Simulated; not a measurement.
# Simulated STM of Ag(110) with every third atom of each close-packed row removed

What would an STM show on Ag(110) with every third atom of each close-packed row removed at several biases?

Calculated with an electronic-structure code; plane-wave DFT, PBEsol, built-in PAW, in the first sound run; inputs show where later runs differ.

**1. The starting structure**

The cell holds 14 atoms: 14 Ag. Its edges and angles: a = 4.090 Å, b = 8.676 Å, c = 22.784 Å, α = 90.0°, β = 90.0°, γ = 90.0°. Vacuum lies along c.

**2. Relaxation**

The structure is relaxed first, because levels and dipoles at a surface follow the positions of the outer atoms.

input.yaml

```yaml
crystal:
  lattice:
    - [4.09, 0.0, 0.0]
    - [0.0, 8.6762002052, 0.0]
    - [0.0, 0.0, 22.7841334701]
  atoms:
    - { symbol: Ag, position: [0.0, 0.0, 0.3730666348] }
    - { symbol: Ag, position: [0.0, 0.33333333, 0.3730666348] }
    - { symbol: Ag, position: [0.0, 0.66666667, 0.3730666348] }
    - { symbol: Ag, position: [0.5, 0.16666667, 0.4365333174] }
    - { symbol: Ag, position: [0.5, 0.5, 0.4365333174] }
    - { symbol: Ag, position: [0.5, 0.83333333, 0.4365333174] }
    - { symbol: Ag, position: [0.0, 0.0, 0.5] }
    - { symbol: Ag, position: [0.0, 0.33333333, 0.5] }
    - { symbol: Ag, position: [0.0, 0.66666667, 0.5] }
    - { symbol: Ag, position: [0.5, 0.16666667, 0.5634666826] }
    - { symbol: Ag, position: [0.5, 0.5, 0.5634666826] }
    - { symbol: Ag, position: [0.5, 0.83333333, 0.5634666826] }
    - { symbol: Ag, position: [0.0, 0.0, 0.6269333652] }
    - { symbol: Ag, position: [0.0, 0.33333333, 0.6269333652] }
kpoints:
  mp_grid: { grid: [7, 4, 1] }
hamiltonian:
  xc: pbesol
scf:
  occupations: { method: fermi_dirac, width: 0.1 }
  convergence: { dr2_threshold: 1.0e-08 }
efield:
  axis: 3
  dipole_correction: true
  ramp_position: 0.97
  ramp_width: 0.06
relax:
  f_tol: 0.015
  max_steps: 90
  constraints: [{ sites: [0, 1, 2, 3, 4, 5] }]
output:
  write_potential: true
  write_density: true
  volumetric_format: npy
```

Run with:

```bash
> dft run input.yaml --threads 4 --pin off --max-ram 12288MiB --backend cpu --events-out ev --progress --plain --runs-dir out
```

Numbers of over 12 decimals in the logs are rounded to 6 here.

Log:

```text
Engine: dft, x86_64-unknown-linux-gnu
Pseudopotentials: kind: paw
Pseudopotential: Ag, paw, valence charge 19, recommended cutoff 420 eV (normal), Ag.paw
Functional definition: PBEsol
  exchange = pbesol_x
  correlation = pbesol_c
Crystal: 14 atoms, lattice volume = 808.510 Å³
Basis set: ecut = 420 eV, 15725 PW (Γ), exchange–correlation on 60×120×320 points (8 copies of the dense FFT grid, shifted against one another)
Bands: 160, of which v1, the nominal top of the filled ones, is band 133 counted from 1 (132 counted from 0)
Symmetry: 4 space group operations
Space group: Pmm2 (ITA 25), of the structure as read, at distance tolerance 9.3e-5 Å
k-points: 12 of 28
Non-local potential: Ag, projectors of the file, l = 0: 3, l = 1: 2, l = 2: 2, l = 3: 1
PAW form: soft (Blöchl's): semilocal exchange-correlation on the pseudo side does not see the compensation charge
PAW frozen core: Ag, regenerated for the run's functional, and the local potential with it (the file was generated under x = pbe(κ = 0.804, μ = 0.219515), c = pbe(β = 0.066725))
PAW one-centre angular grid: Ag, 590 points (default); XC on 64 Gauss nodes
Initial density: superposition of atomic densities (neutral atoms: chi_scale 0, normalization atom), corrected by the library's trained network
Initial wavefunctions: pseudopotential atomic-orbital guess
Functional: x = pbesol(κ = 0.804, μ = 0.123457), c = pbesol(β = 0.046)
SCF iter   1: F=—  HF=-105305.740667 eV  |F-HF|=—  |Δ(HF+E_count)|=         —  Δρ=4.78e-3  dr2=1.81e-1  ethr=1.77e-3  p=0.024 e·Å  D=5.31e-3 V/Å  ΔV_dip=-0.12 eV  dr2_dipole=9.42e-4  V_vac-E_F(+/−)=4.17/4.29 eV  ⟨swp⟩=6.6  Hψ=7729  notcnv=0  defer=98
efield: sawtooth ramp at fractional position 0.9700 (set: `efield.ramp_position`, or a place that a band, a saddle search or an elastic batch's reference lends), width 0.0600; the density the first Hamiltonian is built on has a dipole p = 0.024 e·Å; the dipole correction subtracts the counter field D = 5.31e-3 V/Å, which shifts the + side's vacuum level by -0.12 eV against the − side's; the planar-averaged density in the ramp window peaks in size at 5.3e-6 e/Å³
preconditioner: auto → LDOS  [metal: Δε(μ)=0.018 eV  Ē_g=8.424 eV  σ=0.100 eV  W_gap=0.05  n_scr=172 (ndim 8)  ℏωp=16.2 eV  f_vac=0.637  D(μ)=4.76/eV (n_scr^D=16)  β→1.0]
SCF iter   2: F=—  HF=-105305.798609 eV  |F-HF|=—  |Δ(HF+E_count)|=   5.79e-2  Δρ=7.14e-3  dr2=3.26e-1  ethr=6.82e-5  p=0.021 e·Å  D=4.77e-3 V/Å  ΔV_dip=-0.11 eV  dr2_dipole=2.59e-6  V_vac-E_F(+/−)=4.26/4.37 eV  ⟨swp⟩=2.7  Hψ=3984  notcnv=0  defer=167
SCF iter   3: F=—  HF=-105305.703091 eV  |F-HF|=—  |Δ(HF+E_count)|=   9.55e-2  Δρ=6.88e-4  dr2=3.31e-3  ethr=6.82e-5  p=0.020 e·Å  D=4.46e-3 V/Å  ΔV_dip=-0.10 eV  dr2_dipole=2.66e-5  V_vac-E_F(+/−)=4.22/4.33 eV  ⟨swp⟩=2.0  Hψ=3482  notcnv=0  defer=167
SCF iter   4: F=—  HF=-105305.701975 eV  |F-HF|=—  |Δ(HF+E_count)|=   1.12e-3  Δρ=1.09e-4  dr2=1.11e-4  ethr=1.25e-6  p=0.021 e·Å  D=4.77e-3 V/Å  ΔV_dip=-0.11 eV  dr2_dipole=2.97e-9  V_vac-E_F(+/−)=4.22/4.32 eV  ⟨swp⟩=4.0  Hψ=4592  notcnv=0  defer=166
SCF iter   5: F=—  HF=-105305.701994 eV  |F-HF|=—  |Δ(HF+E_count)|=   1.93e-5  Δρ=4.99e-5  dr2=1.81e-5  ethr=4.18e-8  p=0.022 e·Å  D=4.83e-3 V/Å  ΔV_dip=-0.11 eV  dr2_dipole=5.16e-9  V_vac-E_F(+/−)=4.21/4.32 eV  ⟨swp⟩=2.2  Hψ=2874  notcnv=0  defer=166
SCF iter   6: F=—  HF=-105305.702133 eV  |F-HF|=—  |Δ(HF+E_count)|=   1.39e-4  Δρ=1.17e-5  dr2=1.44e-6  ethr=6.81e-9  p=0.022 e·Å  D=4.82e-3 V/Å  ΔV_dip=-0.11 eV  dr2_dipole=3.21e-8  V_vac-E_F(+/−)=4.21/4.32 eV  ⟨swp⟩=2.0  Hψ=2892  notcnv=0  defer=166
SCF iter   7: F=—  HF=-105305.702133 eV  |F-HF|=—  |Δ(HF+E_count)|=   3.22e-7  Δρ=3.92e-6  dr2=1.74e-7  ethr=5.43e-10  p=0.022 e·Å  D=4.84e-3 V/Å  ΔV_dip=-0.11 eV  dr2_dipole=1.94e-9  V_vac-E_F(+/−)=4.21/4.32 eV  ⟨swp⟩=2.2  Hψ=3220  notcnv=0  defer=166
SCF iter   8: F=—  HF=-105305.702133 eV  |F-HF|=—  |Δ(HF+E_count)|=   8.57e-8  Δρ=1.16e-6  dr2=1.70e-8  ethr=6.54e-11  p=0.022 e·Å  D=4.84e-3 V/Å  ΔV_dip=-0.11 eV  dr2_dipole=6.05e-15  V_vac-E_F(+/−)=4.21/4.32 eV  ⟨swp⟩=2.0  Hψ=2675  notcnv=0  defer=166
SCF iter   9: F=-105305.702133 eV  HF=-105305.702133 eV  |F-HF|=6.36e-9  |Δ(HF+E_count)|=   1.59e-8  Δρ=4.51e-7  dr2=1.76e-9  ethr=3.76e-12  p=0.022 e·Å  D=4.84e-3 V/Å  ΔV_dip=-0.11 eV  dr2_dipole=4.26e-11  V_vac-E_F(+/−)=4.21/4.32 eV  ⟨swp⟩=8.0  Hψ=11145  notcnv=0
SCF 1 converged in 9 iterations: F = -105305.702133 eV  dr2 = 1.76e-9
  greatest PAW one-centre occupation: 1.001 electrons in one spin orbital (limit 2), on the Ag atom at site 9 (counted from 0), in its partial waves of l = 0
relax step   1: F+E_penalty+E_count = -105305.70213318 eV  Δ(F+E_penalty+E_count) = +0.000e0 eV  max|allowed force component| = 6.258e-1 eV/Å  Δτ_max = 0.0000 Å  (9 SCF iters, accepted)
Initial density: handed on by an earlier stage of this run
Initial wavefunctions: those handed on with the density
iter 1 solved again at ethr=3.67e-5 eV; its pass at ethr=3.10e-3 eV (dr2=9.77e-2 eV) is discarded
SCF iter   1: F=—  HF=-105305.872462 eV  |F-HF|=—  |Δ(HF+E_count)|=         —  Δρ=3.09e-3  dr2=8.72e-2  ethr=3.67e-5  p=0.022 e·Å  D=4.84e-3 V/Å  ΔV_dip=-0.11 eV  dr2_dipole=3.88e-4  V_vac-E_F(+/−)=4.21/4.32 eV  ⟨swp⟩=2.0  Hψ=7396  notcnv=0  defer=168
efield: sawtooth ramp at fractional position 0.9700 (set: `efield.ramp_position`, or a place that a band, a saddle search or an elastic batch's reference lends), width 0.0600; the density the first Hamiltonian is built on has a dipole p = 0.022 e·Å; the dipole correction subtracts the counter field D = 4.84e-3 V/Å, which shifts the + side's vacuum level by -0.11 eV against the − side's; the planar-averaged density in the ramp window peaks in size at 5.7e-7 e/Å³
preconditioner: auto → LDOS  [metal: Δε(μ)=0.009 eV  Ē_g=8.579 eV  σ=0.100 eV  W_gap=0.02  n_scr=172 (ndim 8)  ℏωp=16.2 eV  f_vac=0.643  D(μ)=4.86/eV (n_scr^D=16)  β→1.0]
SCF iter   2: F=—  HF=-105305.877583 eV  |F-HF|=—  |Δ(HF+E_count)|=   5.12e-3  Δρ=3.66e-3  dr2=1.15e-1  ethr=3.28e-5  p=-0.004 e·Å  D=-9.17e-4 V/Å  ΔV_dip=0.02 eV  dr2_dipole=4.20e-3  V_vac-E_F(+/−)=4.36/4.34 eV  ⟨swp⟩=2.2  Hψ=3382  notcnv=0  defer=168
SCF iter   3: F=—  HF=-105305.846172 eV  |F-HF|=—  |Δ(HF+E_count)|=   3.14e-2  Δρ=3.88e-4  dr2=1.70e-3  ethr=3.28e-5  p=0.012 e·Å  D=2.67e-3 V/Å  ΔV_dip=-0.06 eV  dr2_dipole=2.49e-4  V_vac-E_F(+/−)=4.28/4.34 eV  ⟨swp⟩=2.0  Hψ=3289  notcnv=0  defer=168
[...]
SCF 2 converged in 9 iterations: F = -105305.846216 eV  dr2 = 2.93e-9
relax step   2: F+E_penalty+E_count = -105305.84621561 eV  Δ(F+E_penalty+E_count) = -1.441e-1 eV  max|allowed force component| = 1.640e-1 eV/Å  Δτ_max = 0.1973 Å  (9 SCF iters, accepted)
SCF iter   1: F=—  HF=-105305.855635 eV  |F-HF|=—  |Δ(HF+E_count)|=         —  Δρ=8.49e-4  dr2=6.21e-3  ethr=2.24e-5  p=0.011 e·Å  D=2.57e-3 V/Å  ΔV_dip=-0.06 eV  dr2_dipole=3.62e-4  V_vac-E_F(+/−)=4.29/4.34 eV  ⟨swp⟩=3.2  Hψ=4693  notcnv=0  defer=175
efield: sawtooth ramp at fractional position 0.9700 (set: `efield.ramp_position`, or a place that a band, a saddle search or an elastic batch's reference lends), width 0.0600; the density the first Hamiltonian is built on has a dipole p = 0.011 e·Å; the dipole correction subtracts the counter field D = 2.57e-3 V/Å, which shifts the + side's vacuum level by -0.06 eV against the − side's; the planar-averaged density in the ramp window peaks in size at 2.1e-7 e/Å³
preconditioner: auto → LDOS  [metal: Δε(μ)=0.008 eV  Ē_g=8.622 eV  σ=0.100 eV  W_gap=0.02  n_scr=172 (ndim 8)  ℏωp=16.2 eV  f_vac=0.644  D(μ)=4.89/eV (n_scr^D=16)  β→1.0]
SCF iter   2: F=—  HF=-105305.855196 eV  |F-HF|=—  |Δ(HF+E_count)|=   4.40e-4  Δρ=7.62e-4  dr2=5.91e-3  ethr=2.34e-6  p=0.003 e·Å  D=7.65e-4 V/Å  ΔV_dip=-0.02 eV  dr2_dipole=4.17e-4  V_vac-E_F(+/−)=4.32/4.34 eV  ⟨swp⟩=2.6  Hψ=3736  notcnv=0  defer=175
SCF iter   3: F=—  HF=-105305.853576 eV  |F-HF|=—  |Δ(HF+E_count)|=   1.62e-3  Δρ=1.43e-4  dr2=1.51e-4  ethr=2.22e-6  p=0.007 e·Å  D=1.66e-3 V/Å  ΔV_dip=-0.04 eV  dr2_dipole=1.49e-6  V_vac-E_F(+/−)=4.30/4.34 eV  ⟨swp⟩=2.0  Hψ=3168  notcnv=0  defer=175
SCF iter   4: F=—  HF=-105305.853562 eV  |F-HF|=—  |Δ(HF+E_count)|=   1.41e-5  Δρ=8.18e-5  dr2=4.63e-5  ethr=5.69e-8  p=0.007 e·Å  D=1.50e-3 V/Å  ΔV_dip=-0.03 eV  dr2_dipole=6.51e-7  V_vac-E_F(+/−)=4.31/4.34 eV  ⟨swp⟩=3.0  Hψ=3681  notcnv=0  defer=175
SCF iter   5: F=—  HF=-105305.853562 eV  |F-HF|=—  |Δ(HF+E_count)|=   1.48e-7  Δρ=2.42e-5  dr2=4.42e-6  ethr=1.74e-8  p=0.007 e·Å  D=1.48e-3 V/Å  ΔV_dip=-0.03 eV  dr2_dipole=6.77e-8  V_vac-E_F(+/−)=4.31/4.34 eV  ⟨swp⟩=2.0  Hψ=3220  notcnv=0  defer=175
SCF iter   6: F=—  HF=-105305.853669 eV  |F-HF|=—  |Δ(HF+E_count)|=   1.06e-4  Δρ=7.78e-6  dr2=4.41e-7  ethr=1.66e-9  p=0.007 e·Å  D=1.46e-3 V/Å  ΔV_dip=-0.03 eV  dr2_dipole=6.14e-10  V_vac-E_F(+/−)=4.31/4.34 eV  ⟨swp⟩=2.0  Hψ=3289  notcnv=0  defer=175
SCF iter   7: F=—  HF=-105305.853668 eV  |F-HF|=—  |Δ(HF+E_count)|=   2.82e-8  Δρ=1.80e-6  dr2=2.63e-8  ethr=1.66e-10  p=0.006 e·Å  D=1.45e-3 V/Å  ΔV_dip=-0.03 eV  dr2_dipole=2.57e-12  V_vac-E_F(+/−)=4.31/4.34 eV  ⟨swp⟩=2.0  Hψ=2996  notcnv=0  defer=175
SCF iter   8: F=-105305.853669 eV  HF=-105305.853669 eV  |F-HF|=3.58e-9  |Δ(HF+E_count)|=   1.56e-8  Δρ=5.16e-7  dr2=3.11e-9  ethr=3.76e-12  p=0.006 e·Å  D=1.45e-3 V/Å  ΔV_dip=-0.03 eV  dr2_dipole=1.25e-12  V_vac-E_F(+/−)=4.31/4.34 eV  ⟨swp⟩=8.4  Hψ=11356  notcnv=0
SCF 3 converged in 8 iterations: F = -105305.853669 eV  dr2 = 3.11e-9
relax step   3: F+E_penalty+E_count = -105305.85366851 eV  Δ(F+E_penalty+E_count) = -7.453e-3 eV  max|allowed force component| = 1.201e-2 eV/Å  Δτ_max = 0.0389 Å  (8 SCF iters, accepted)
NSCF: frozen V_eff on 12 k-points
the band table was solved once a step of the walk had ended and its energy, with any forces and stress, was formed, with the checks that follow a solve (9610 applications of the Hamiltonian). They found nothing against the state; the energy, forces and stress were not computed again (output.eigenvalues in the input reference)
WARN: The output density's exchange-correlation potential varies sharply where the density is thin. Do not read a vacuum level from v_tot or v_xc, or from such a field of the output density. On a cell that repeats whose density bears no net charge and no dipole along the vacuum's axis use v_es (v_loc + v_h of the components); under efield.dipole_correction with no amplitude use v_es + v_field, which holds any externa [...]
SCF converged after 8 iterations
Free energy (F): -105305.853669 eV
Harris-Foulkes:  -105305.853669 eV  (|F-HF|=3.58e-9)
Internal energy: -105305.696608 eV  (E = F + TS)
E sigma→0 (E₀):  -105305.775138 eV
Entropy (-TS):   -0.157060 eV (-11.219 meV/atom)
Fermi energy:    2.021818 eV
Dipole field:    D = 0.001451 V/Å  (p = 0.006482 e·Å, saw-weighted, corrected)
Work function:   Φ+ = 4.3076 eV   Φ− = 4.3406 eV
Levels:          The Fermi level and band energies are counted from a zero that moves with the ramp; work functions are not
--- Per-component energies (eV) ---
  E_band       = -7282.363063
  E_kinetic    = 7379.892877
  E_local      = -376594.068238  (includes V_loc(G=0)·N_el)
  E_nonlocal   = 1162.350732
  E_hartree    = 184903.093282
  E_xc         = -2560.630113
  E_vxc        = -3266.152069  (∫ρ·V_xc dr)
  E_paw        = -53691.624018  (= ΣΔE_a)
  E_vpaw       = -5770.675903  (= ΣTr[D̂ρ^β])
  E_aug_tail   = 0.004159  (compensation charges beyond the density's cutoff)
  E_efield     = 0.000005  (sawtooth field / dipole correction)
  E_vefield    = 0.099259  (∫n·V_field dr)
  E_ewald      = 134090.766359
  E_core_change = 4.518347  (= ΣΔE_core)
  E_smearing   = -0.157060  (= −TS)
  E_closure    = 0.000000  (closes the sum)
  Σ components = -105305.853669   (vs F -105305.853669, Δ=0.00e0)
--- Forces (eV/Å), atoms counted from 1 ---
  atom   1  Ag     0.00000000     0.03354913     0.35362836
  atom   2  Ag     0.00000000    -0.03354913     0.35362836
  atom   3  Ag     0.00000000     0.00000000     0.53899226
  atom   4  Ag     0.00000000     0.00000000    -0.46224351
  atom   5  Ag     0.00000000     0.12160314    -0.40603814
  atom   6  Ag     0.00000000    -0.12160314    -0.40603814
  atom   7  Ag     0.00000000     0.00504887    -0.00300092
  atom   8  Ag     0.00000000    -0.00504887    -0.00300092
  atom   9  Ag     0.00000000     0.00000000     0.00845463
  atom  10  Ag     0.00000000     0.00000000     0.00314650
  atom  11  Ag     0.00000000    -0.00566993     0.01200751
  atom  12  Ag     0.00000000     0.00566993     0.01200751
  atom  13  Ag     0.00000000    -0.00614283    -0.00077410
  atom  14  Ag     0.00000000     0.00614283    -0.00077410
  max |Σ_I F_I| component: 4.69e-6 eV/Å
--- Band table (eV; the first three rows and the last of 12) ---
  k-point 0: bands = [... 129 lower, -0.5446, 0.1168, 0.2524, 1.0464, 2.6213, 2.6964, 3.4036, 4.7268, ... 23 higher]
  k-point 1: bands = [... 129 lower, -0.4854, 0.3603, 0.9190, 1.5585, 2.0147, 3.2534, 3.6867, 3.8347, ... 23 higher]
  k-point 2: bands = [... 129 lower, -0.5793, 1.1273, 1.3984, 1.9189, 1.9872, 3.0479, 3.2992, 3.5226, ... 23 higher]
  k-point 11: bands = [... 129 lower, 0.6324, 0.6695, 1.1428, 2.1680, 2.5931, 2.6220, 2.6724, 2.9228, ... 23 higher]
--- Relaxed structure (3 steps of the walk, 3 accepted, 0 SCFs on fresh bases) ---
  F+E_penalty+E_count = -105305.85366851 eV   max|allowed force component| = 1.201e-2 eV/Å
  atoms:
    - { symbol: Ag, position: [0.0, 1.6666666697544891e-9, 0.373067] }
    - { symbol: Ag, position: [0.0, 0.333333, 0.373067] }
    - { symbol: Ag, position: [0.0, 0.666667, 0.373067] }
    - { symbol: Ag, position: [0.5, 0.166667, 0.4365333174] }
    - { symbol: Ag, position: [0.5, 0.500000, 0.4365333174] }
    - { symbol: Ag, position: [0.5, 0.833333, 0.4365333174] }
    - { symbol: Ag, position: [0, -0.000892454, 0.496803] }
    - { symbol: Ag, position: [0, 0.334226, 0.496803] }
    - { symbol: Ag, position: [0.0, 0.666667, 0.501685] }
    - { symbol: Ag, position: [0.5, 0.166667, 0.562170] }
    - { symbol: Ag, position: [0.5, 0.500632, 0.560996] }
    - { symbol: Ag, position: [0.5, 0.832701, 0.560996] }
    - { symbol: Ag, position: [0, 0.00258205, 0.616860] }
    - { symbol: Ag, position: [0, 0.330751, 0.616860] }
```

Run time: 69 s. Hardware: 4 threads of AMD EPYC 9R14 (Zen 4), shared host; peak memory 2.9 GiB; 4.3 min of CPU time.

Step by step:

```tsv
step	energy less that of the first step (eV)	largest force component (eV/Å)
1	0.0000	0.6258
2	-0.1441	0.1640
3	-0.1515	0.0120
```

The run keeps the 4 symmetry operations that it works with, so distortions that break them were not tested.

The atoms that moved most (Å):

```tsv
atom	dx	dy	dz	length
Ag13	0.000	0.022	-0.230	0.231
Ag14	0.000	-0.022	-0.230	0.231
Ag8	0.000	0.008	-0.073	0.073
Ag7	0.000	-0.008	-0.073	0.073
Ag11	0.000	0.005	-0.056	0.057
Ag12	0.000	-0.005	-0.056	0.057
Ag9	0.000	0.000	0.038	0.038
Ag10	0.000	0.000	-0.030	0.030
```

This step gave:

- energy at zero smearing: -105305.7751 eV
- work function, upper face: 4.308 eV
- work function, lower face: 4.341 eV
- dipole along the normal: 0.006482 e·Å
- step between the vacuum levels: -0.03306 eV

The relaxation took 3 steps and lowered the energy by 0.15 eV; the largest force on the free atoms ends at 0.012 eV/Å.

The work function of the upper face is 4.31 eV.

(Part 1 of 4 ends here.)

[Logs are printed without paths, hosts, clocks, repeated set-up lines and the standing remarks that a program may print on its own settings, such as how far it seeks lower states.]

[Hosts, paths, dates, database ids (printed as entryN), source tags and the programs' standing remarks are cut or masked in the printed files.]
